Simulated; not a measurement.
# Br on Zr(0001), hcp start, 2x2 cell: photoemission fingerprints, part 4 of 5

What would XPS and UPS show for Br on Zr(0001), hcp start, 2x2 cell?

DFT, PBE, plane-wave PAW, default files, scalar-relativistic (the session's first sound run).

So far, work function, upper face (eV): step 2 (the clean face) 4.16; step 3 (relaxation) 4.04; step 4 (bands by layer) 4.04.

## 5. With spin–orbit coupling

This step: DFT, PBE, plane-wave PAW, default files, with spin-orbit coupling.

Spin–orbit coupling splits and shifts levels of heavy atoms, so the bands are solved again with spinors.

Input file input.yaml:

```yaml
crystal:
  lattice:
    - [6.46, 0.0, 0.0]
    - [3.23, 5.5945241084, 0.0]
    - [0.0, 0.0, 24.505]
  atoms:
    - { symbol: Br, position: [0.3334693001, 0.3333304596, 0.7095580483] }
    - { symbol: Zr, position: [0.0001220076, -4.6327e-06, 0.6114508081] }
    - { symbol: Zr, position: [0.5054504605, -0.0110582342, 0.6247883908] }
    - { symbol: Zr, position: [-0.0110860334, 0.5055073449, 0.6247929969] }
    - { symbol: Zr, position: [0.5054758959, 0.5055618796, 0.6247850032] }
    - { symbol: Zr, position: [0.8298766649, 0.3403035105, 0.5183579405] }
    - { symbol: Zr, position: [0.3333310608, 0.3333339223, 0.5269511633] }
    - { symbol: Zr, position: [0.8298929637, 0.8298639811, 0.5183709679] }
    - { symbol: Zr, position: [0.3403689828, 0.8298294429, 0.5183428421] }
    - { symbol: Zr, position: [0.0, 0.0, 0.411548664] }
    - { symbol: Zr, position: [0.5, 0.0, 0.411548664] }
    - { symbol: Zr, position: [0.0, 0.5, 0.411548664] }
    - { symbol: Zr, position: [0.5, 0.5, 0.411548664] }
    - { symbol: Zr, position: [0.833333333, 0.333333333, 0.306059988] }
    - { symbol: Zr, position: [0.333333333, 0.333333333, 0.306059988] }
    - { symbol: Zr, position: [0.833333333, 0.833333333, 0.306059988] }
    - { symbol: Zr, position: [0.333333333, 0.833333333, 0.306059988] }
kpoints:
  mp_grid: { grid: [6, 6, 1] }
  band_path:
    path:
      - [0.6666666666667, 0.3333333333333, 0.0]
      - [0.0, 0.0, 0.0]
      - [0.5, 0.0, 0.0]
      - [0.6666666666667, 0.3333333333333, 0.0]
    npoints: 20
scf:
  occupations: { method: fermi_dirac, width: 0.05 }
  n_extra_bands: 50
hamiltonian:
  xc: pbe
  pseudopotentials: { kind: paw_fr }
output:
  forces: true
  write_potential: true
  volumetric_format: []
  fatbands: true
efield:
  axis: 3
  dipole_correction: true
magnetization:
  noncollinear: true
  spin_orbit: true
```

Launch:

```
dft run input.yaml --threads 8 --pin off --max-ram 20480MiB --backend cpu --events-out ev --progress --plain --runs-dir out
```

Numbers of over 12 decimals in the logs are rounded to 6 here.

Log:

```text
[...]
non-collinear run that drives no moment, with spin-orbit: no starting moment large enough to seed its density (crystal.atoms[].spin), no starting occupations that ask for one, no magnetisation constraint and no magnetic field, so the semilocal B_xc is pinned to zero
Crystal: 17 atoms, lattice volume = 885.626 Å³
Basis set: ecut = 420 eV, 17373 PW (Γ), exchange–correlation on 90×90×360 points (8 copies of the dense FFT grid, shifted against one another)
Bands: 249, of which v1, the nominal top of the filled ones, is band 199 counted from 1 (198 counted from 0)
Symmetry: 1 space group operations + 1 with time reversal
[...]
k-points: 20 of 36 (time reversal used)
Projection manifold: j_resolved (fully-relativistic pseudo-atomic orbitals)
[...]
SCF iter   1: F=—  HF=-69744.704932 eV  |F-HF|=—  |Δ(HF+E_count)|=         —  Δρ=3.21e-2  dr2=1.83e2  dr2_m=0.00e0 (ungated)  ethr=3.10e-3  |M|=0.00e0 ∫|m|=0.00e0 μB  |m|>n=0.0e0 m-floor=0.0e0 τ_xc=0.0e0  β_m=1.00  p=-0.000 e·Å  D=-3.20e-8 V/Å  ΔV_dip=0.00 eV  dr2_dipole=5.70e0  V_vac-E_F(+/−)=7.31/7.31 eV  ⟨swp⟩=8.4  Hψ=27144  notcnv=0  defer=1
[...]
spin=Noncollinear: LDOS preconditioning applied to the charge; magnetization (m_x, m_y, m_z) channels mix plain (no charge-response kernel on spin).
SCF iter   2: F=—  HF=-69738.508266 eV  |F-HF|=—  |Δ(HF+E_count)|=    6.20e0  Δρ=2.42e-2  dr2=1.01e2  dr2_m=0.00e0 (ungated)  ethr=3.10e-3  |M|=0.00e0 ∫|m|=0.00e0 μB  |m|>n=0.0e0 m-floor=0.0e0 τ_xc=0.0e0  β_m=0.79  p=0.180 e·Å  D=3.68e-2 V/Å  ΔV_dip=-0.90 eV  dr2_dipole=4.42e-1  V_vac-E_F(+/−)=1.92/2.82 eV  ⟨swp⟩=7.3  Hψ=14682  notcnv=0  defer=55
[...]
SCF iter  11: F=-69734.248340 eV  HF=-69734.248340 eV  |F-HF|=2.45e-8  |Δ(HF+E_count)|=   1.57e-7  Δρ=1.56e-6  dr2=4.44e-8  dr2_m=0.00e0 (ungated)  ethr=5.03e-11  |M|=0.00e0 ∫|m|=0.00e0 μB  |m|>n=0.0e0 m-floor=0.0e0 τ_xc=0.0e0  p=0.030 e·Å  D=6.18e-3 V/Å  ΔV_dip=-0.15 eV  dr2_dipole=1.81e-10  V_vac-E_F(+/−)=4.04/4.19 eV  ⟨swp⟩=24.9  Hψ=40676  notcnv=0
[...]
SCF 1 converged in 11 iterations: F = -69734.248340 eV  dr2 = 4.44e-8
[...]
SCF converged after 11 iterations
Magnetization: |M| = 0.0000 μB,  M = (+0.0000, +0.0000, +0.0000) μB
Absolute magnetization: 0.0000 μB (∫|m|)
  site 0: m = (+0.0000, +0.0000, +0.0000) μB, |m| = 0.0000 μB  (R = 1.17 Å)
  site 1: m = (+0.0000, +0.0000, +0.0000) μB, |m| = 0.0000 μB  (R = 1.23 Å)
  site 2: m = (+0.0000, +0.0000, +0.0000) μB, |m| = 0.0000 μB  (R = 1.17 Å)
  site 3: m = (+0.0000, +0.0000, +0.0000) μB, |m| = 0.0000 μB  (R = 1.17 Å)
  site 4: m = (+0.0000, +0.0000, +0.0000) μB, |m| = 0.0000 μB  (R = 1.17 Å)
  site 5: m = (+0.0000, +0.0000, +0.0000) μB, |m| = 0.0000 μB  (R = 1.23 Å)
  site 6: m = (+0.0000, +0.0000, +0.0000) μB, |m| = 0.0000 μB  (R = 1.27 Å)
  site 7: m = (+0.0000, +0.0000, +0.0000) μB, |m| = 0.0000 μB  (R = 1.23 Å)
  site 8: m = (+0.0000, +0.0000, +0.0000) μB, |m| = 0.0000 μB  (R = 1.23 Å)
  site 9: m = (+0.0000, +0.0000, +0.0000) μB, |m| = 0.0000 μB  (R = 1.31 Å)
  site 10: m = (+0.0000, +0.0000, +0.0000) μB, |m| = 0.0000 μB  (R = 1.31 Å)
  site 11: m = (+0.0000, +0.0000, +0.0000) μB, |m| = 0.0000 μB  (R = 1.31 Å)
  site 12: m = (+0.0000, +0.0000, +0.0000) μB, |m| = 0.0000 μB  (R = 1.31 Å)
  site 13: m = (+0.0000, +0.0000, +0.0000) μB, |m| = 0.0000 μB  (R = 1.31 Å)
  site 14: m = (+0.0000, +0.0000, +0.0000) μB, |m| = 0.0000 μB  (R = 1.31 Å)
  site 15: m = (+0.0000, +0.0000, +0.0000) μB, |m| = 0.0000 μB  (R = 1.31 Å)
  site 16: m = (+0.0000, +0.0000, +0.0000) μB, |m| = 0.0000 μB  (R = 1.31 Å)
Free energy (F): -69734.248340 eV
[...]
Internal energy: -69734.015938 eV  (E = F + TS)
E sigma→0 (E₀):  -69734.132139 eV
Entropy (-TS):   -0.232402 eV (-13.671 meV/atom)
Fermi energy:    3.920439 eV
Dipole field:    D = 0.006185 V/Å  (p = 0.030269 e·Å, saw-weighted, corrected)
Work function:   Φ+ = 4.0392 eV   Φ− = 4.1905 eV
[...]
--- Forces (eV/Å), atoms counted from 1 ---
  atom   1  Br    -0.00071687     0.00000424    -0.00666382
  atom   2  Zr    -0.00059005     0.00003937     0.00488871
  atom   3  Zr     0.00045116     0.00809411    -0.00067120
  atom   4  Zr     0.00743826    -0.00405104    -0.00034479
  atom   5  Zr    -0.00661116    -0.00409452    -0.00104652
  atom   6  Zr    -0.00014210     0.00065814     0.00062890
  atom   7  Zr    -0.00014881     0.00002989     0.00145898
  atom   8  Zr    -0.00051442    -0.00021650     0.00048155
  atom   9  Zr     0.00065846    -0.00046383     0.00079765
  atom  10  Zr    -0.00014958     0.00001062    -0.87648779
  atom  11  Zr     0.00056875     0.05078193    -0.43399648
  atom  12  Zr     0.04371824    -0.02493364    -0.43319075
  atom  13  Zr    -0.04417509    -0.02585407    -0.43468554
  atom  14  Zr    -0.00013709    -0.04810548     0.52366311
  atom  15  Zr     0.00029250    -0.00001253     0.60766476
  atom  16  Zr     0.04168108     0.02415233     0.52382542
  atom  17  Zr    -0.04162398     0.02396106     0.52347672
  max |Σ_I F_I| component: 2.01e-4 eV/Å
--- Band table (eV; the first three rows and the last of 20) ---
  k-point 0: bands = [... 195 lower, 4.2831, 4.4845, 4.4845, 4.5305, 4.5305, 4.5436, 4.5436, 4.5963, ... 46 higher]
  k-point 1: bands = [... 195 lower, 4.1645, 4.2297, 4.2300, 4.2902, 4.2912, 4.4034, 4.4130, 4.4786, ... 46 higher]
  k-point 2: bands = [... 195 lower, 3.8851, 3.9394, 3.9405, 3.9962, 4.0124, 4.0133, 4.0193, 4.0949, ... 46 higher]
  k-point 19: bands = [... 195 lower, 3.6030, 3.6221, 3.6221, 3.7042, 3.7042, 3.7936, 3.7936, 3.8668, ... 46 higher]
```

Run time: 26 min. Hardware: 8 threads of Intel Xeon Platinum 8559C (Emerald Rapids), shared host; peak memory 18 GiB; 3.3 h of CPU time.

Numbers from this step:

* free energy: -69734.2483 eV
* energy at zero smearing: -69734.1321 eV
* smearing term TS: 0.2324 eV
* work function, upper face: 4.039 eV

Electronic bands along the path, in eV, zero at the Fermi level; # counts the bands kept:

| point | #65 | #66 | #67 | #68 | #69 | #70 | #71 | #72 |
| --- | --- | --- | --- | --- | --- | --- | --- | --- |
| K | -0.40 | -0.39 | -0.19 | -0.15 | 0.00 | 0.04 | 0.06 | 0.07 |
| halfway | 0.22 | 0.23 | 0.27 | 0.28 | 0.31 | 0.32 | 0.36 | 0.37 |
| Γ | 0.62 | 0.62 | 0.68 | 0.68 | 0.76 | 0.76 | 0.78 | 0.78 |
| halfway | 0.35 | 0.36 | 0.38 | 0.38 | 0.42 | 0.42 | 0.46 | 0.46 |
| M | -0.13 | -0.13 | -0.05 | -0.05 | 0.04 | 0.04 | 0.08 | 0.08 |
| halfway | -0.17 | -0.16 | -0.15 | -0.14 | -0.09 | -0.08 | -0.03 | -0.01 |
| K | -0.40 | -0.39 | -0.19 | -0.15 | 0.00 | 0.04 | 0.06 | 0.07 |

Of the projections kept (adsorbate, layer 1, layer 2, layer 3, remaining atoms, not projected), the largest for each band there; the rest of the weight can lie on other orbitals:

| point | #65 | #66 | #67 | #68 | #69 | #70 | #71 | #72 |
| --- | --- | --- | --- | --- | --- | --- | --- | --- |
| K | remaining atoms 0.64 | remaining atoms 0.66 | layer 1 0.65 | layer 1 0.63 | remaining atoms 0.53 | remaining atoms 0.53 | layer 1 0.48 | layer 1 0.41 |
| Γ | layer 3 0.28 | layer 3 0.28 | layer 1 0.46 | layer 1 0.46 | layer 3 0.30 | layer 3 0.30 | layer 1 0.31 | layer 1 0.31 |
| M | remaining atoms 0.32 | remaining atoms 0.32 | remaining atoms 0.51 | remaining atoms 0.51 | remaining atoms 0.39 | remaining atoms 0.39 | layer 1 0.48 | layer 1 0.48 |
| K | remaining atoms 0.64 | remaining atoms 0.66 | layer 1 0.65 | layer 1 0.63 | remaining atoms 0.53 | remaining atoms 0.53 | layer 1 0.48 | layer 1 0.41 |

The two runs compared:

| quantity | this run | base run | difference |
| --- | --- | --- | --- |
| work function, upper face (eV) | 4.0393 | 4.042 | -0.00270 |
| work function, lower face (eV) | 4.1902 | 4.1897 | 5.0e-4 |

Of the bands kept, 20 cross the Fermi level on this path (spinor bands, one electron each).

## 6. A slab without images along the normal

This step: DFT, PBE, plane-wave PAW, default files, scalar-relativistic.

Cutting the Coulomb interaction along the normal removes the images by another route.

Changes to input.yaml since step 5:

```diff
@@ -23,17 +23,11 @@
     - { symbol: Zr, position: [0.333333333, 0.833333333, 0.306059988] }
+  periodic: [true, true, false]
 kpoints:
   mp_grid: { grid: [6, 6, 1] }
-  band_path:
-    path:
-      - [0.6666666666667, 0.3333333333333, 0.0]
-      - [0.0, 0.0, 0.0]
-      - [0.5, 0.0, 0.0]
-      - [0.6666666666667, 0.3333333333333, 0.0]
-    npoints: 20
 scf:
   occupations: { method: fermi_dirac, width: 0.05 }
-  n_extra_bands: 50
+  n_extra_bands: 25
 hamiltonian:
   xc: pbe
-  pseudopotentials: { kind: paw_fr }
+  pseudopotentials: { kind: paw }
 output:
@@ -42,8 +36,12 @@
   volumetric_format: []
-  fatbands: true
-efield:
-  axis: 3
-  dipole_correction: true
-magnetization:
-  noncollinear: true
-  spin_orbit: true
+  dos:
+    projected:
+      site_lists:
+        adsorbate: [0]
+        layer_1: [1, 2, 3, 4]
+        layer_2: [5, 6, 7, 8]
+        layer_3: [9, 10, 11, 12]
+        other_layers: [13, 14, 15, 16]
+    de: 0.05
+    e_range: [-30, 12]
+    method: { smearing: { sigma: 0.15, scheme: gaussian } }
```

Log:

```text
Warning: crystal.periodic: the lattice vector that does not repeat stood 0.000° off the slab's normal, 24.505 Å along it as the deck builds it. The run solves the slab on a vector along the normal, 43.575 Å long, with every atom where it was (on the deck's vector they left 14.62 Å outside them, and the widest stretch free of ions among them is 2.62 Å). A fractional position that the run reports is one of the run's ce [...]
crystal.periodic: the lattice vector that does not repeat stood 0.000° off the slab's normal, 24.505 Å along it as the deck builds it. The run solves the slab on a vector along the normal, 43.575 Å long, with every atom where it was (on the deck's vector they left 14.62 Å outside them, and the widest stretch free of ions among them is 2.62 Å). A fractional position that the run reports is one of the run's cell, which [...]
[...]
Crystal: 17 atoms, lattice volume = 1574.844 Å³
Basis set: ecut = 420 eV, 30829 PW (Γ), exchange–correlation on 90×90×600 points (8 copies of the dense FFT grid, shifted against one another)
Bands: 125, of which v1, the nominal top of the filled ones, is band 100 counted from 1 (99 counted from 0)
Symmetry: 1 space group operations
[...]
k-points: 20 of 36 (time reversal used)
[...]
SCF iter   1: F=—  HF=-69720.275600 eV  |F-HF|=—  |Δ(HF+E_count)|=         —  Δρ=3.67e-3  dr2=2.13e0  ethr=1.77e-3  ⟨swp⟩=13.2  Hψ=14759  notcnv=0  defer=3
[...]
SCF iter   9: F=-69720.237617 eV  HF=-69720.237617 eV  |F-HF|=6.68e-9  |Δ(HF+E_count)|=   1.03e-7  Δρ=8.17e-7  dr2=4.92e-8  ethr=5.03e-11  ⟨swp⟩=23.6  Hψ=28798  notcnv=0
SCF 1 converged in 9 iterations: F = -69720.237617 eV  dr2 = 4.92e-8
[...]
SCF converged after 9 iterations
Free energy (F): -69720.237617 eV
[...]
Internal energy: -69720.005464 eV  (E = F + TS)
E sigma→0 (E₀):  -69720.121541 eV
Entropy (-TS):   -0.232153 eV (-13.656 meV/atom)
Fermi energy:    -4.116128 eV
[...]
--- Forces (eV/Å), atoms counted from 1 ---
  atom   1  Br    -0.00071671     0.00000416    -0.00677110
  atom   2  Zr    -0.00059247     0.00003948     0.00192719
  atom   3  Zr     0.00045295     0.00735194    -0.00111612
  atom   4  Zr     0.00679296    -0.00367756    -0.00079334
  atom   5  Zr    -0.00597050    -0.00372584    -0.00148804
  atom   6  Zr    -0.00014169     0.00060415     0.00090083
  atom   7  Zr    -0.00014426     0.00002917     0.00491594
  atom   8  Zr    -0.00046636    -0.00018851     0.00075980
  atom   9  Zr     0.00061403    -0.00043746     0.00106287
  atom  10  Zr    -0.00014754     0.00001101    -0.87737270
  atom  11  Zr     0.00056451     0.05052766    -0.43455243
  atom  12  Zr     0.04349697    -0.02480860    -0.43374783
  atom  13  Zr    -0.04395528    -0.02572496    -0.43524238
  atom  14  Zr    -0.00013572    -0.04837255     0.52439793
  atom  15  Zr     0.00029094    -0.00001011     0.60847488
  atom  16  Zr     0.04191483     0.02428409     0.52455970
  atom  17  Zr    -0.04185691     0.02409390     0.52421116
  max |Σ_I F_I| component: 1.26e-4 eV/Å
--- Band table (eV; the first three rows and the last of 20) ---
  k-point 0: bands = [... 96 lower, -3.9688, -3.7525, -3.5500, -3.4899, -3.4748, -3.4741, -3.3425, -3.3421, ... 21 higher]
  k-point 1: bands = [... 96 lower, -3.9890, -3.8747, -3.8057, -3.7446, -3.6274, -3.5542, -3.5182, -3.4584, ... 21 higher]
  k-point 2: bands = [... 96 lower, -4.2197, -4.1563, -4.0966, -4.0304, -4.0213, -3.9382, -3.8731, -3.8194, ... 21 higher]
  k-point 19: bands = [... 96 lower, -4.4361, -4.4343, -4.4199, -4.3332, -4.2433, -4.1702, -4.0805, -4.0372, ... 21 higher]
  the weakly bound empty levels are not read free of the cell's end (no_gap_told)
```

Wall time 81 s (8 threads); peak memory 8 GiB; 10 min of CPU time.

This step gave:

```yaml
free_energy: -69720.2376 eV
energy_at_zero_smearing: -69720.1215 eV
smearing_term_ts: 0.2322 eV
fermi_energy: -4.116 eV
work_function_upper_face: 4.042 eV
```

The planar mean, electrostatic potential oscillates, so the rows of the table below give means over windows of 2 Å about each position, cut where the curve ends. Its maxima inside the range that stand out by 2 % of the span (Å: eV): 8.9: -0.111, 11.5: 0.0985, 13.9: -0.992, 16.7: 0.0237. Its minima: 7.6: -18.0, 10.0: -17.8, 12.8: -17.6, 15.3: -17.4, 17.3: -1.22.

From the Fermi level. The planar mean, electrostatic potential by z; means over each step:

| z (Å) | planar mean, electrostatic potential (eV) |
| --- | --- |
| 0 | 4.19 |
| 2 | 4.19 |
| 4 | 4.13 |
| 6 | 0.164 |
| 8 | -9.29 |
| 10 | -10.5 |
| 12 | -7.54 |
| 14 | -6.78 |
| 16 | -7.56 |
| 18 | 1.44 |
| 20 | 4.03 |
| 22 | 4.04 |
| 24 | 4.04 |
| 26 | 4.04 |
| 28 | 4.04 |
| 30 | 4.04 |
| 32 | 4.04 |
| 34 | 4.10 |
| 36 | 4.19 |
| 38 | 4.19 |
| 40 | 4.19 |
| 42 | 4.19 |

Side by side:

| quantity | this run | base run | difference |
| --- | --- | --- | --- |
| work function, upper face (eV) | 4.0419 | 4.042 | -1.0e-4 |
| work function, lower face (eV) | 4.1903 | 4.1897 | 6.0e-4 |
| DOS at the Fermi level (states/eV/cell) | 27.517 | 27.517 | -1.0e-4 |

The work function move by 0.00 eV at most against the base run, and the converged energy is the same to the last digits.

## 7. Z+1 stand-in on atom 2

System of this step: Zr15NbBr. The cell holds 17 atoms: 1 Br, 1 Nb and 15 Zr. Cell: a = 6.460 Å, b = 6.460 Å, c = 24.505 Å, α = 90.0°, β = 90.0°, γ = 60.0°. It derives from Zr. Regions: ad, 1 atom (1 Br); L1, 4 atoms (1 Nb and 3 Zr); L2, 4 atoms (4 Zr); L3, 4 atoms (4 Zr); rest, 4 atoms (4 Zr). Vacuum lies along c.

An atom with a screened core hole acts much like the next element, so total energies with that element on different sites give core-level shifts.

Changes to input.yaml since step 6:

```diff
@@ -7,3 +7,3 @@
     - { symbol: Br, position: [0.3334693001, 0.3333304596, 0.7095580483] }
-    - { symbol: Zr, position: [0.0001220076, -4.6327e-06, 0.6114508081] }
+    - { symbol: Nb, position: [0.0001220076, -4.6327e-06, 0.6114508081] }
     - { symbol: Zr, position: [0.5054504605, -0.0110582342, 0.6247883908] }
@@ -23,3 +23,2 @@
     - { symbol: Zr, position: [0.333333333, 0.833333333, 0.306059988] }
-  periodic: [true, true, false]
 kpoints:
@@ -28,3 +27,3 @@
   occupations: { method: fermi_dirac, width: 0.05 }
-  n_extra_bands: 25
+  n_extra_bands: 16
 hamiltonian:
@@ -36,12 +35,4 @@
   volumetric_format: []
-  dos:
-    projected:
-      site_lists:
-        adsorbate: [0]
-        layer_1: [1, 2, 3, 4]
-        layer_2: [5, 6, 7, 8]
-        layer_3: [9, 10, 11, 12]
-        other_layers: [13, 14, 15, 16]
-    de: 0.05
-    e_range: [-30, 12]
-    method: { smearing: { sigma: 0.15, scheme: gaussian } }
+efield:
+  axis: 3
+  dipole_correction: true
```

Log:

```text
[...]
Crystal: 17 atoms, lattice volume = 885.626 Å³
Basis set: ecut = 420 eV, 17373 PW (Γ), exchange–correlation on 90×90×360 points (8 copies of the dense FFT grid, shifted against one another)
Bands: 116, of which v1, the nominal top of the filled ones, is band 100 counted from 1 (99 counted from 0)
Symmetry: 1 space group operations
[...]
k-points: 20 of 36 (time reversal used)
[...]
SCF iter   1: F=—  HF=-70088.340764 eV  |F-HF|=—  |Δ(HF+E_count)|=         —  Δρ=8.81e-3  dr2=2.17e1  ethr=1.77e-3  p=0.003 e·Å  D=6.48e-4 V/Å  ΔV_dip=-0.02 eV  dr2_dipole=9.34e0  V_vac-E_F(+/−)=4.03/4.05 eV  ⟨swp⟩=9.4  Hψ=10986  notcnv=0
[...]
SCF iter   9: F=-70088.020441 eV  HF=-70088.020441 eV  |F-HF|=1.35e-8  |Δ(HF+E_count)|=   1.35e-7  Δρ=1.35e-6  dr2=3.94e-8  ethr=5.00e-11  p=0.020 e·Å  D=3.99e-3 V/Å  ΔV_dip=-0.10 eV  dr2_dipole=2.30e-9  V_vac-E_F(+/−)=4.09/4.19 eV  ⟨swp⟩=13.2  Hψ=20376  notcnv=0
[...]
SCF 1 converged in 9 iterations: F = -70088.020441 eV  dr2 = 3.94e-8
[...]
SCF converged after 9 iterations
Free energy (F): -70088.020441 eV
[...]
Internal energy: -70087.777046 eV  (E = F + TS)
E sigma→0 (E₀):  -70087.898743 eV
Entropy (-TS):   -0.243396 eV (-14.317 meV/atom)
Fermi energy:    3.884780 eV
Dipole field:    D = 0.004020 V/Å  (p = 0.019673 e·Å, saw-weighted, corrected)
Work function:   Φ+ = 4.0913 eV   Φ− = 4.1895 eV
[...]
--- Forces (eV/Å), atoms counted from 1 ---
  atom   1  Br    -0.00091623     0.00001096    -0.01813901
  atom   2  Nb     0.00161248    -0.00005159    -1.35070482
  atom   3  Zr    -0.00048855     0.10685098     0.10118650
  atom   4  Zr     0.09253670    -0.05368414     0.10147695
  atom   5  Zr    -0.09257530    -0.05314223     0.10083968
  atom   6  Zr    -0.00037016    -0.37245065     0.39099284
  atom   7  Zr    -0.00012953     0.00002738    -0.07894497
  atom   8  Zr     0.32255466     0.18644885     0.39113079
  atom   9  Zr    -0.32250811     0.18599448     0.39082904
  atom  10  Zr     0.00009809     0.00000104    -0.86252560
  atom  11  Zr     0.00048810     0.05611722    -0.42765820
  atom  12  Zr     0.04833853    -0.02764484    -0.42693916
  atom  13  Zr    -0.04880155    -0.02847571    -0.42827565
  atom  14  Zr    -0.00009115    -0.03634652     0.50276693
  atom  15  Zr     0.00023557    -0.00000732     0.60852942
  atom  16  Zr     0.03148217     0.01823299     0.50290617
  atom  17  Zr    -0.03146734     0.01811912     0.50260626
  max |Σ_I F_I| component: 7.72e-5 eV/Å
--- Band table (eV; the first three rows and the last of 20) ---
  k-point 0: bands = [... 96 lower, 3.9794, 4.2306, 4.4342, 4.4348, 4.4531, 4.5146, 4.5292, 4.5295, ... 12 higher]
  k-point 1: bands = [... 96 lower, 3.9740, 4.0994, 4.1459, 4.2302, 4.2732, 4.3971, 4.4370, 4.4448, ... 12 higher]
  k-point 2: bands = [... 96 lower, 3.7247, 3.8261, 3.8888, 3.9181, 3.9306, 3.9866, 4.0879, 4.1459, ... 12 higher]
  k-point 19: bands = [... 96 lower, 3.4626, 3.5593, 3.5611, 3.6675, 3.7517, 3.7942, 3.8360, 3.9135, ... 12 higher]
```

The job ended after 38 s (8 threads; peak memory 4.6 GiB; 4.8 min of CPU time).

This step gave:

- free energy: -70088.0204 eV
- energy at zero smearing: -70087.8987 eV
- smearing term TS: 0.2434 eV
- Fermi energy: 3.885 eV

[end of part 4 of 5]

[Logs are printed without paths, hosts, clocks, repeated set-up lines and the standing remarks that a program may print on its own settings, such as how far it seeks lower states.]

[Hosts, paths, dates, database ids (printed as entryN), source tags and the programs' standing remarks are cut or masked in the printed files.]

[Maps of the electrostatic potential energy from the program leave out the sawtooth potential of an applied field or a dipole correction, so their vacuum need not be flat; work functions include it.]
